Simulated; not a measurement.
# Random alloy of the diamond Si-Ge line, x = 0.25 (64 atoms): support functions against a reference, part 2 of 3

Wanted: errors and times of a linear-scaling basis for random alloy of the diamond Si-Ge line, x = 0.25 (64 atoms). A setting counts as converged where the r.m.s. difference of forces stays under 1 % of the r.m.s. force.

Kohn-Sham DFT, PBE, PAW (set soft_2), plane waves.

The cell: 48 Si and 16 Ge. The host structure and its lattice constant were typed by rule, without a check against the phase diagram. Only the Γ point is sampled, in a cell whose shortest periodic width is 11 Å.

So far. Step 4 (Support functions medium): Forces differ from the reference by 0.096 meV/Å r.m.s., 0.026 % of their size, well within a tolerance of 1 %; the energy by -0.061 meV/atom. It took 4.1 times the reference's time (shared host, so rough). The two runs also began from different starting densities, which bears on cycles and time. Step 5 (Support functions low): Forces differ from the reference by 0.12 meV/Å r.m.s., 0.032 % of their size, well within a tolerance of 1 %; the energy by -0.061 meV/atom.

## Step 6: Support functions high

The cell is solved in localised support functions. Besides, the program derives a nominal cutoff of 420 eV for this run, against the reference's 750.

This step: Kohn-Sham DFT, PBE, PAW (set soft_2), localised support functions (high).

The input, input.yaml:

```yaml
crystal:
  lattice:
    - [11.0835, 0.0, 0.0]
    - [0.0, 11.0835, 0.0]
    - [0.0, 0.0, 11.0835]
  atoms:
    [... the 64 atom lines of step 2 ...]
kpoints:
  mp_grid: { grid: [1, 1, 1] }
hamiltonian:
  xc: pbe
scf:
  occupations: { method: fixed }
  eigensolver: { kind: { support_functions: { accuracy: high } } }
  max_iter: 150
output:
  forces: true
  eigenvalues: true
```

Command:

```sh
$ dft run input.yaml --threads 4 --pin off --max-ram 8192MiB --backend cpu --events-out ev --progress --plain --runs-dir out
```

Output:

```text
[...]
Crystal: 64 atoms, lattice volume = 1361.541 Å³
Basis set: ecut = 420 eV, 26745 PW (Γ), exchange–correlation on 150×150×150 points (8 copies of the dense FFT grid, shifted against one another)
Bands: 250, of which v1, the nominal top of the filled ones, is band 208 counted from 1 (207 counted from 0)
Symmetry: 1 space group operations
k-points: 1
[...]
SCF iter   1: F=—  HF=-99222.513975 eV  |F-HF|=—  |Δ(HF+E_count)|=         —  Δρ=3.79e-2  dr2=2.03e1  ethr=1.00e-1
[...]
SCF iter  14: F=—  HF=-99229.952496 eV  |F-HF|=—  |Δ(HF+E_count)|=   1.54e-5  Δρ=8.32e-7  dr2=6.75e-9  ethr=1.10e-11  κ⁻¹=4.2e-5(r=7)
SCF iter  15: F=-99229.952509 eV  HF=-99229.952509 eV  |F-HF|=2.21e-9  |Δ(HF+E_count)|=   1.28e-5  Δρ=2.53e-7  dr2=7.47e-10  ethr=1.62e-12
SCF 1 converged in 15 iterations: F = -99229.952652 eV  dr2 = 7.47e-10
[...]
SCF converged after 15 iterations
[...]
Free energy (F): -99229.952652 eV
[...]
Internal energy: -99229.952652 eV  (E = F + TS)
E sigma→0 (E₀):  -99229.952652 eV
Fermi energy:    6.640044 eV
[...]
Σ components = -99229.952652   (vs F -99229.952652, Δ=0.00e0)
--- Forces (eV/Å), atoms counted from 1 ---
  atom   1  Si     0.27831726    -0.64297197     0.73062138
  atom   2  Ge    -0.03708127    -0.15995955    -0.28222714
  atom   3  Ge    -0.37474344     0.62172280     0.27651133
  atom   4  Si    -0.26216220     0.07719335    -0.56058820
[...]
atom  64  Si     0.05551747    -0.66448726    -0.38188562
  max |Σ_I F_I| component: 1.64e-5 eV/Å
--- Band table (eV) ---
[...]
```

Wall time 3.5 min (4 threads of Arm Neoverse V1, shared host); peak memory 4.6 GiB.

Keys that differ from the reference: basis.ecutwfc removed, support_functions.accuracy = "high" and scf.max_iter = 150.

Forces differ from the reference by 0.016 meV/Å r.m.s., 0.0045 % of their size, well within a tolerance of 1 %; the energy by -0.065 meV/atom. It took 8.5 times the reference's time (shared host, so rough). The two runs also began from different starting densities, which bears on cycles and time.

## Step 7: Support functions medium, radius 4.02 Å

The radius confines each support function; a larger one gives more freedom and more work per atom. Besides, the program derives a nominal cutoff of 420 eV for this run, against the reference's 750.

This step: Kohn-Sham DFT, PBE, PAW (set soft_2), localised support functions (medium).

input.yaml, the sections that differ from step 6:

```yaml
scf:
  occupations: { method: fixed }
  eigensolver: { kind: { support_functions: { accuracy: medium, radius: 4.02 } } }
  max_iter: 150
# crystal, kpoints, hamiltonian, output: as in step 6
```

Output:

```text
[...]
Crystal: 64 atoms, lattice volume = 1361.541 Å³
Basis set: ecut = 420 eV, 26745 PW (Γ), exchange–correlation on 150×150×150 points (8 copies of the dense FFT grid, shifted against one another)
Bands: 250, of which v1, the nominal top of the filled ones, is band 208 counted from 1 (207 counted from 0)
Symmetry: 1 space group operations
k-points: 1
[...]
SCF iter   1: F=—  HF=-99220.649788 eV  |F-HF|=—  |Δ(HF+E_count)|=         —  Δρ=3.81e-2  dr2=2.00e1  ethr=1.00e-1
[...]
SCF iter  12: F=—  HF=-99229.940609 eV  |F-HF|=—  |Δ(HF+E_count)|=   7.71e-4  Δρ=8.02e-6  dr2=4.23e-7  ethr=1.41e-10  κ⁻¹=1.8e-6(r=7)
SCF iter  13: F=-99229.941241 eV  HF=-99229.941241 eV  |F-HF|=1.36e-7  |Δ(HF+E_count)|=   6.32e-4  Δρ=2.28e-6  dr2=3.93e-8  ethr=1.02e-10
SCF 1 converged in 13 iterations: F = -99229.952458 eV  dr2 = 3.93e-8
[...]
SCF converged after 13 iterations
[...]
Free energy (F): -99229.952458 eV
[...]
Internal energy: -99229.952458 eV  (E = F + TS)
E sigma→0 (E₀):  -99229.952458 eV
Fermi energy:    6.640140 eV
[...]
Σ components = -99229.952458   (vs F -99229.952458, Δ=0.00e0)
--- Forces (eV/Å), atoms counted from 1 ---
  atom   1  Si     0.27839135    -0.64318813     0.73057227
  atom   2  Ge    -0.03730360    -0.15976371    -0.28212941
  atom   3  Ge    -0.37469257     0.62170330     0.27664269
  atom   4  Si    -0.26221057     0.07731262    -0.56080956
[...]
atom  64  Si     0.05546583    -0.66450697    -0.38185849
  max |Σ_I F_I| component: 1.36e-3 eV/Å
--- Band table (eV) ---
[...]
```

It took 91 s on 4 threads; peak memory 2.7 GiB.

Keys that differ from the reference: basis.ecutwfc removed, support_functions.accuracy = "medium", support_functions.radius = 4.02 and scf.max_iter = 150.

Forces differ from the reference by 0.12 meV/Å r.m.s., 0.034 % of their size, well within a tolerance of 1 %; the energy by -0.061 meV/atom. It took 3.7 times the reference's time (shared host, so rough). The two runs also began from different starting densities, which bears on cycles and time.

## Step 8: Support functions medium, radius 4.35 Å

The radius confines each support function; a larger one gives more freedom and more work per atom. Besides, the program derives a nominal cutoff of 420 eV for this run, against the reference's 750.

input.yaml, the sections that differ from step 7:

```yaml
scf:
  occupations: { method: fixed }
  eigensolver: { kind: { support_functions: { accuracy: medium, radius: 4.35 } } }
  max_iter: 150
# crystal, kpoints, hamiltonian, output: as in step 7
```

Output:

```text
[...]
Crystal: 64 atoms, lattice volume = 1361.541 Å³
Basis set: ecut = 420 eV, 26745 PW (Γ), exchange–correlation on 150×150×150 points (8 copies of the dense FFT grid, shifted against one another)
Bands: 250, of which v1, the nominal top of the filled ones, is band 208 counted from 1 (207 counted from 0)
Symmetry: 1 space group operations
k-points: 1
[...]
SCF iter   1: F=—  HF=-99222.595862 eV  |F-HF|=—  |Δ(HF+E_count)|=         —  Δρ=3.81e-2  dr2=2.01e1  ethr=1.00e-1
[...]
SCF iter  12: F=—  HF=-99229.949898 eV  |F-HF|=—  |Δ(HF+E_count)|=   2.29e-4  Δρ=8.42e-6  dr2=4.72e-7  ethr=1.00e-10  κ⁻¹=1.2e-6(r=7)
SCF iter  13: F=-99229.950088 eV  HF=-99229.950088 eV  |F-HF|=5.19e-8  |Δ(HF+E_count)|=   1.89e-4  Δρ=1.45e-6  dr2=1.68e-8  ethr=1.00e-10
SCF 1 converged in 13 iterations: F = -99229.952461 eV  dr2 = 1.68e-8
[...]
SCF converged after 13 iterations
[...]
Free energy (F): -99229.952461 eV
[...]
Internal energy: -99229.952461 eV  (E = F + TS)
E sigma→0 (E₀):  -99229.952461 eV
Fermi energy:    6.640085 eV
[...]
Σ components = -99229.952461   (vs F -99229.952461, Δ=0.00e0)
--- Forces (eV/Å), atoms counted from 1 ---
  atom   1  Si     0.27833005    -0.64302662     0.73063562
  atom   2  Ge    -0.03713105    -0.15989021    -0.28217147
  atom   3  Ge    -0.37471514     0.62165877     0.27642693
  atom   4  Si    -0.26223103     0.07727230    -0.56056947
[...]
atom  64  Si     0.05555291    -0.66453453    -0.38198659
  max |Σ_I F_I| component: 3.40e-4 eV/Å
--- Band table (eV) ---
[...]
```

Elapsed: 1.8 min, on 4 threads; peak memory 3.1 GiB; 7 min of CPU time.

Keys that differ from the reference: basis.ecutwfc removed, support_functions.accuracy = "medium", support_functions.radius = 4.35 and scf.max_iter = 150.

Forces differ from the reference by 0.067 meV/Å r.m.s., 0.018 % of their size, well within a tolerance of 1 %; the energy by -0.061 meV/atom. It took 4.5 times the reference's time (shared host, so rough). The two runs also began from different starting densities, which bears on cycles and time.

## Step 9: Support functions medium, radius 4.64 Å

The radius confines each support function; a larger one gives more freedom and more work per atom. Besides, the program derives a nominal cutoff of 420 eV for this run, against the reference's 750.

input.yaml, the sections that differ from step 8:

```yaml
scf:
  occupations: { method: fixed }
  eigensolver: { kind: { support_functions: { accuracy: medium, radius: 4.64 } } }
  max_iter: 150
# crystal, kpoints, hamiltonian, output: as in step 8
```

Output:

```text
[...]
Crystal: 64 atoms, lattice volume = 1361.541 Å³
Basis set: ecut = 420 eV, 26745 PW (Γ), exchange–correlation on 150×150×150 points (8 copies of the dense FFT grid, shifted against one another)
Bands: 250, of which v1, the nominal top of the filled ones, is band 208 counted from 1 (207 counted from 0)
Symmetry: 1 space group operations
k-points: 1
[...]
SCF iter   1: F=—  HF=-99222.694952 eV  |F-HF|=—  |Δ(HF+E_count)|=         —  Δρ=3.80e-2  dr2=2.02e1  ethr=1.00e-1
[...]
SCF iter  12: F=—  HF=-99229.951979 eV  |F-HF|=—  |Δ(HF+E_count)|=   5.51e-5  Δρ=7.81e-6  dr2=4.38e-7  ethr=9.88e-11  κ⁻¹=1.1e-6(r=7)
SCF iter  13: F=-99229.952022 eV  HF=-99229.952022 eV  |F-HF|=3.60e-8  |Δ(HF+E_count)|=   4.36e-5  Δρ=1.20e-6  dr2=1.44e-8  ethr=9.88e-11
SCF 1 converged in 13 iterations: F = -99229.952461 eV  dr2 = 1.44e-8
[...]
SCF converged after 13 iterations
[...]
Free energy (F): -99229.952461 eV
[...]
Internal energy: -99229.952461 eV  (E = F + TS)
E sigma→0 (E₀):  -99229.952461 eV
Fermi energy:    6.640066 eV
[...]
Σ components = -99229.952461   (vs F -99229.952461, Δ=0.00e0)
--- Forces (eV/Å), atoms counted from 1 ---
  atom   1  Si     0.27832206    -0.64303178     0.73061789
  atom   2  Ge    -0.03709566    -0.15988479    -0.28211582
  atom   3  Ge    -0.37470347     0.62163253     0.27642610
  atom   4  Si    -0.26220177     0.07724924    -0.56055162
[...]
atom  64  Si     0.05555802    -0.66450512    -0.38192815
  max |Σ_I F_I| component: 1.76e-4 eV/Å
--- Band table (eV) ---
[...]
```

Wall time 2.3 min (4 threads); peak memory 3.5 GiB.

Keys that differ from the reference: basis.ecutwfc removed, support_functions.accuracy = "medium", support_functions.radius = 4.64 and scf.max_iter = 150.

Forces differ from the reference by 0.046 meV/Å r.m.s., 0.013 % of their size, well within a tolerance of 1 %; the energy by -0.061 meV/atom. It took 5.6 times the reference's time (shared host, so rough). The two runs also began from different starting densities, which bears on cycles and time.

## Step 10: Support functions medium, radius 4.97 Å

The radius confines each support function; a larger one gives more freedom and more work per atom. Besides, the program derives a nominal cutoff of 420 eV for this run, against the reference's 750.

input.yaml, the sections that differ from step 9:

```yaml
scf:
  occupations: { method: fixed }
  eigensolver: { kind: { support_functions: { accuracy: medium, radius: 4.97 } } }
  max_iter: 150
# crystal, kpoints, hamiltonian, output: as in step 9
```

Output:

```text
[...]
Crystal: 64 atoms, lattice volume = 1361.541 Å³
Basis set: ecut = 420 eV, 26745 PW (Γ), exchange–correlation on 150×150×150 points (8 copies of the dense FFT grid, shifted against one another)
Bands: 250, of which v1, the nominal top of the filled ones, is band 208 counted from 1 (207 counted from 0)
Symmetry: 1 space group operations
k-points: 1
[...]
SCF iter   1: F=—  HF=-99222.513939 eV  |F-HF|=—  |Δ(HF+E_count)|=         —  Δρ=3.79e-2  dr2=2.03e1  ethr=1.00e-1
[...]
SCF iter  12: F=—  HF=-99229.952315 eV  |F-HF|=—  |Δ(HF+E_count)|=   1.69e-5  Δρ=8.67e-6  dr2=5.14e-7  ethr=9.01e-11  κ⁻¹=1.3e-6(r=7)
SCF iter  13: F=-99229.952328 eV  HF=-99229.952328 eV  |F-HF|=7.17e-8  |Δ(HF+E_count)|=   1.31e-5  Δρ=1.27e-6  dr2=1.49e-8  ethr=9.01e-11
SCF 1 converged in 13 iterations: F = -99229.952461 eV  dr2 = 1.49e-8
[...]
SCF converged after 13 iterations
[...]
Free energy (F): -99229.952461 eV
[...]
Internal energy: -99229.952461 eV  (E = F + TS)
E sigma→0 (E₀):  -99229.952461 eV
Fermi energy:    6.640070 eV
[...]
Σ components = -99229.952461   (vs F -99229.952461, Δ=0.00e0)
--- Forces (eV/Å), atoms counted from 1 ---
  atom   1  Si     0.27831942    -0.64300881     0.73061224
  atom   2  Ge    -0.03709518    -0.15988178    -0.28212981
  atom   3  Ge    -0.37470426     0.62164246     0.27643458
  atom   4  Si    -0.26219248     0.07722214    -0.56056738
[...]
atom  64  Si     0.05554508    -0.66448457    -0.38190621
  max |Σ_I F_I| component: 1.74e-4 eV/Å
--- Band table (eV) ---
[...]
```

The job ended after 2.8 min (4 threads; peak memory 4 GiB; 11 min of CPU time).

Keys that differ from the reference: basis.ecutwfc removed, support_functions.accuracy = "medium", support_functions.radius = 4.97 and scf.max_iter = 150.

Forces differ from the reference by 0.039 meV/Å r.m.s., 0.011 % of their size, well within a tolerance of 1 %; the energy by -0.061 meV/atom. It took 6.9 times the reference's time (shared host, so rough). The two runs also began from different starting densities, which bears on cycles and time.

## Step 11: Support functions medium, radius 5.59 Å

The radius confines each support function; a larger one gives more freedom and more work per atom. Besides, the program derives a nominal cutoff of 420 eV for this run, against the reference's 750.

input.yaml, the sections that differ from step 10:

```yaml
scf:
  occupations: { method: fixed }
  eigensolver: { kind: { support_functions: { accuracy: medium, radius: 5.59 } } }
  max_iter: 150
# crystal, kpoints, hamiltonian, output: as in step 10
```

Output:

```text
[...]
Crystal: 64 atoms, lattice volume = 1361.541 Å³
Basis set: ecut = 420 eV, 26745 PW (Γ), exchange–correlation on 150×150×150 points (8 copies of the dense FFT grid, shifted against one another)
Bands: 250, of which v1, the nominal top of the filled ones, is band 208 counted from 1 (207 counted from 0)
Symmetry: 1 space group operations
k-points: 1
[...]
SCF iter   1: F=—  HF=-99222.474901 eV  |F-HF|=—  |Δ(HF+E_count)|=         —  Δρ=3.81e-2  dr2=2.07e1  ethr=1.00e-1
[...]
SCF iter  12: F=—  HF=-99229.952444 eV  |F-HF|=—  |Δ(HF+E_count)|=   1.58e-6  Δρ=6.34e-6  dr2=2.75e-7  ethr=9.51e-11  κ⁻¹=1.1e-6(r=7)
SCF iter  13: F=-99229.952445 eV  HF=-99229.952445 eV  |F-HF|=3.69e-8  |Δ(HF+E_count)|=   1.28e-6  Δρ=8.95e-7  dr2=7.14e-9  ethr=6.61e-11
SCF 1 converged in 13 iterations: F = -99229.952461 eV  dr2 = 7.14e-9
[...]
SCF converged after 13 iterations
[...]
Free energy (F): -99229.952461 eV
[...]
Internal energy: -99229.952461 eV  (E = F + TS)
E sigma→0 (E₀):  -99229.952461 eV
Fermi energy:    6.640069 eV
[...]
Σ components = -99229.952461   (vs F -99229.952461, Δ=0.00e0)
--- Forces (eV/Å), atoms counted from 1 ---
  atom   1  Si     0.27831962    -0.64299548     0.73061229
  atom   2  Ge    -0.03710270    -0.15987933    -0.28212741
  atom   3  Ge    -0.37469883     0.62163754     0.27642777
  atom   4  Si    -0.26218506     0.07721601    -0.56056966
[...]
atom  64  Si     0.05554061    -0.66447880    -0.38190298
  max |Σ_I F_I| component: 1.59e-4 eV/Å
--- Band table (eV) ---
[...]
```

It took 4.7 min on 4 threads; peak memory 5.1 GiB.

Keys that differ from the reference: basis.ecutwfc removed, support_functions.accuracy = "medium", support_functions.radius = 5.59 and scf.max_iter = 150.

Forces differ from the reference by 0.038 meV/Å r.m.s., 0.011 % of their size, well within a tolerance of 1 %; the energy by -0.061 meV/atom. It took 11 times the reference's time (shared host, so rough). The two runs also began from different starting densities, which bears on cycles and time.

## Step 12: Support functions medium, radius 6.21 Å

The radius confines each support function; a larger one gives more freedom and more work per atom. Besides, the program derives a nominal cutoff of 420 eV for this run, against the reference's 750.

input.yaml, the sections that differ from step 11:

```yaml
scf:
  occupations: { method: fixed }
  eigensolver: { kind: { support_functions: { accuracy: medium, radius: 6.21 } } }
  max_iter: 150
# crystal, kpoints, hamiltonian, output: as in step 11
```

Output:

```text
[...]
Crystal: 64 atoms, lattice volume = 1361.541 Å³
Basis set: ecut = 420 eV, 26745 PW (Γ), exchange–correlation on 150×150×150 points (8 copies of the dense FFT grid, shifted against one another)
Bands: 250, of which v1, the nominal top of the filled ones, is band 208 counted from 1 (207 counted from 0)
Symmetry: 1 space group operations
k-points: 1
[...]
SCF iter   1: F=—  HF=-99222.543161 eV  |F-HF|=—  |Δ(HF+E_count)|=         —  Δρ=3.82e-2  dr2=2.09e1  ethr=1.00e-1
[...]
SCF iter  11: F=—  HF=-99229.952458 eV  |F-HF|=—  |Δ(HF+E_count)|=   9.73e-6  Δρ=4.91e-6  dr2=1.78e-7  ethr=1.76e-9  κ⁻¹=2.5e-6(r=7)
SCF iter  12: F=-99229.952459 eV  HF=-99229.952459 eV  |F-HF|=1.53e-7  |Δ(HF+E_count)|=   6.14e-7  Δρ=2.02e-6  dr2=3.79e-8  ethr=4.27e-11
SCF 1 converged in 12 iterations: F = -99229.952461 eV  dr2 = 3.79e-8
[...]
SCF converged after 12 iterations
[...]
Free energy (F): -99229.952461 eV
[...]
Internal energy: -99229.952461 eV  (E = F + TS)
E sigma→0 (E₀):  -99229.952461 eV
Fermi energy:    6.640070 eV
[...]
Σ components = -99229.952461   (vs F -99229.952461, Δ=0.00e0)
--- Forces (eV/Å), atoms counted from 1 ---
  atom   1  Si     0.27832312    -0.64299941     0.73061298
  atom   2  Ge    -0.03710091    -0.15988991    -0.28212950
  atom   3  Ge    -0.37470242     0.62163816     0.27642879
  atom   4  Si    -0.26218693     0.07721943    -0.56056068
[...]
atom  64  Si     0.05553927    -0.66448060    -0.38190805
  max |Σ_I F_I| component: 1.56e-4 eV/Å
--- Band table (eV) ---
[...]
```

Run time: 6.7 min. Hardware: 4 threads; peak memory 6.3 GiB; 26 min of CPU time.

Keys that differ from the reference: basis.ecutwfc removed, support_functions.accuracy = "medium", support_functions.radius = 6.21 and scf.max_iter = 150.

Forces differ from the reference by 0.039 meV/Å r.m.s., 0.011 % of their size, well within a tolerance of 1 %; the energy by -0.061 meV/atom. It took 17 times the reference's time (shared host, so rough). The two runs also began from different starting densities, which bears on cycles and time.

## Step 13: Another try, on a changed input

A doubtful change is made on purpose, to see how the program answers.

This step: Kohn-Sham DFT, PBE, PAW (set soft_2), localised support functions (fast).

input.yaml, the sections that differ from step 12:

```yaml
scf:
  occupations: { method: fixed }
  eigensolver: { kind: { support_functions: { accuracy: fast } } }
  max_iter: 50
output:
  forces: true
# crystal, kpoints, hamiltonian: as in step 12
```

Output:

```text
Error: YAML parse error: error: line 77 column 47: unknown variant `fast`, expected one of low, medium, high
  --> <input>:77:47
   |
75 | scf:
76 |   occupations: { method: fixed }
77 |   eigensolver: { kind: { support_functions: { accuracy: fast } } }
   |                                               ^ unknown variant `fast`, expected one of low, medium, high
78 |   max_iter: 50
79 | output:
   |
```

It took 0.03 s on 4 threads; peak memory 0.022 GiB.

The program refused the input before any cycle.

The program's message: “Error: YAML parse error: error: line 77 column 47: unknown variant `fast`, expected one of low, medium, high”

The fault in the input: an unknown accuracy word (basis.ecutwfc removed and support_functions.accuracy = "fast"). The fix is to type low, medium or high.

(Continued in part 3 of 3.)

[Logs are printed without paths, hosts, clocks, repeated set-up lines and the standing remarks that a program may print on its own settings, such as how far it seeks lower states.]

[Hosts, paths, dates, database ids (printed as entryN), source tags and the programs' standing remarks are cut or masked in the printed files.]
